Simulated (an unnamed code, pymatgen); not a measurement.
## Powder pattern of Si2Ni2Bi

Space group I4/mmm (no. 139), a = 4.0320 Å, c = 9.3856 Å.

```csv
site,atom,x,y,z
2a,Bi,0,0,0
4d,Ni,1/2,0,1/4
4e,Si,1/2,1/2,0.1287
```

A made-up structure: cell and coordinates come from a PBEsol relaxation of a made-up starting structure.

Predict the lines for Co Kα (mean) X-rays, λ = 1.79026 Å, 5° to 90° (lines of intensity 0.5 or more), with isotropic B of 0.27 Å² (Bi), 0.47 Å² (Ni) and 0.71 Å² (Si).

| 2θ (°) | d (Å) | I | hkl |
| --- | --- | --- | --- |
| 21.992 | 4.6928 | 5.7 | 002 |
| 27.965 | 3.7046 | 74.9 | 101 |
| 36.597 | 2.8510 | 12.4 | 110 |
| 42.464 | 2.4717 | 58.1 | 103 |
| 43.107 | 2.4366 | 100.0 | 112 |
| 44.852 | 2.3464 | 15.8 | 004 |
| 52.721 | 2.0160 | 38.1 | 200 |
| 57.796 | 1.8523 | 2.5 | 202 |
| 60.730 | 1.7708 | 19.6 | 211 |
| 63.472 | 1.7017 | 17.0 | 105 |
| 69.812 | 1.5643 | 0.5 | 006 |
| 69.916 | 1.5622 | 27.3 | 213 |
| 71.662 | 1.5291 | 15.9 | 204 |
| 77.796 | 1.4255 | 12.0 | 220 |
| 81.492 | 1.3714 | 16.6 | 116 |
| 82.032 | 1.3640 | 1.2 | 222 |
| 84.570 | 1.3304 | 4.2 | 301 |
| 87.001 | 1.3004 | 15.1 | 215 |
| 89.184 | 1.2750 | 2.6 | 310 |
| 89.425 | 1.2723 | 3.5 | 107 |

The strongest lines are 112 at 43.11°, 101 at 27.96° and 103 at 42.46°. These are simulated lines (pymatgen; kinematic powder X-ray diffraction, neutral independent atoms without anomalous dispersion, Lorentz-polarisation factor of an unpolarised beam without monochromator).

Intensity goes as |F|² × multiplicity × Lorentz-polarisation factor, with F = Σ f exp(−B s²) × Σ exp 2πi(hx + ky + lz) over the elements, s = sin θ/λ (f in electrons):

| hkl | s (Å⁻¹) | Bi: f·T × phase sum | Ni: f·T × phase sum | Si: f·T × phase sum | abs F | m | LP | I |
| --- | --- | --- | --- | --- | --- | --- | --- | --- |
| 112 | 0.205 | 69.02 × (2.00) | 21.55 × (4.00) | 9.30 × (-0.19) | 222.5 | 8 | 12.2 | 100.0 |
| 110 | 0.175 | 71.67 × (2.00) | 22.73 × (-4.00) | 9.97 × (4.00) | 92.3 | 4 | 17.6 | 12.4 |
| 202 | 0.270 | 63.38 × (2.00) | 19.02 × (-4.00) | 8.14 × (-0.19) | 49.2 | 8 | 6.3 | 2.5 |

For 112, |F| is 85 % of what all atoms in phase would give; for 202 it is 21 %.

Q: Which lines appear with neutrons of λ = 1.594 Å between 10° and 105°, and how strong are they (lines of intensity 1 or more; isotropic B of 0.75 Å² (Bi), 1.09 Å² (Ni) and 1.27 Å² (Si))?

```tsv
2θ (°)	d (Å)	I	hkl
19.556	4.6928	17.6	002
24.847	3.7046	2.3	101
32.467	2.8510	1.1	110
37.622	2.4717	27.3	103
38.185	2.4366	100.0	112
39.713	2.3464	12.3	004
46.575	2.0160	57.0	200
50.970	1.8523	10.2	202
52.196	1.8117	25.9	114
53.499	1.7708	1.2	211
55.854	1.7017	10.9	105
61.261	1.5643	1.4	006
61.350	1.5622	21.3	213
62.828	1.5291	20.7	204
67.987	1.4255	27.8	220
71.063	1.3714	34.0	116
71.510	1.3640	5.2	222
75.598	1.3004	12.7	215
80.315	1.2359	3.2	206
80.394	1.2349	6.7	303
80.745	1.2304	49.6	312
81.717	1.2183	13.3	224
85.584	1.1732	9.3	008
90.701	1.1203	18.3	314
93.662	1.0928	4.6	305
98.301	1.0536	2.3	226
98.379	1.0530	10.1	323
103.626	1.0140	29.1	208
104.499	1.0080	14.5	400
```

The strongest lines are 112 at 38.19°, 200 at 46.58° and 312 at 80.75°. These are simulated lines (pymatgen; kinematic powder neutron diffraction, constant wavelength, bound coherent scattering lengths of natural elements, Lorentz factor 1/(sin² θ cos θ), nuclear scattering alone).

Intensity goes as |F|² × multiplicity × Lorentz factor, with F = Σ b exp(−B s²) × Σ exp 2πi(hx + ky + lz) over the elements, s = sin θ/λ (b in fm):

| hkl | s (Å⁻¹) | Bi: b·T × phase sum | Ni: b·T × phase sum | Si: b·T × phase sum | abs F | m | L | I |
| --- | --- | --- | --- | --- | --- | --- | --- | --- |
| 112 | 0.205 | 8.27 × (2.00) | 9.84 × (4.00) | 3.93 × (-0.19) | 55.2 | 8 | 9.9 | 100.0 |
| 110 | 0.175 | 8.34 × (2.00) | 9.96 × (-4.00) | 3.99 × (4.00) | 7.2 | 4 | 13.3 | 1.1 |
| 002 | 0.107 | 8.46 × (2.00) | 10.17 × (-4.00) | 4.09 × (-0.19) | 24.5 | 2 | 35.2 | 17.6 |

For 112, |F| is 77 % of what all atoms in phase would give; for 110 it is 10 %.

Scattering powers: Bi Z = 83, b = 8.532 fm, Ni Z = 28, b = 10.3 fm and Si Z = 14, b = 4.1491 fm.

What the underlying runs cost (Si2Ni2Bi), all on 4 threads of Intel Xeon Platinum 8488C (Sapphire Rapids), shared host:

| program | run | level | atoms | k-mesh | cutoff | wall time |
| --- | --- | --- | --- | --- | --- | --- |
| pymatgen | X-ray powder pattern | – | – | – | – | 1.3 s |
| pymatgen | neutron powder pattern | – | – | – | – | 1.3 s |
| unnamed code | cell relaxation | PBEsol, spin-polarised | 5 | 10×10×10 | 420 eV | 48 s |

[Logs are printed without paths, hosts, clocks, repeated set-up lines and the standing remarks that a program may print on its own settings, such as how far it seeks lower states.]

[A formula made up here can match a known compound.]
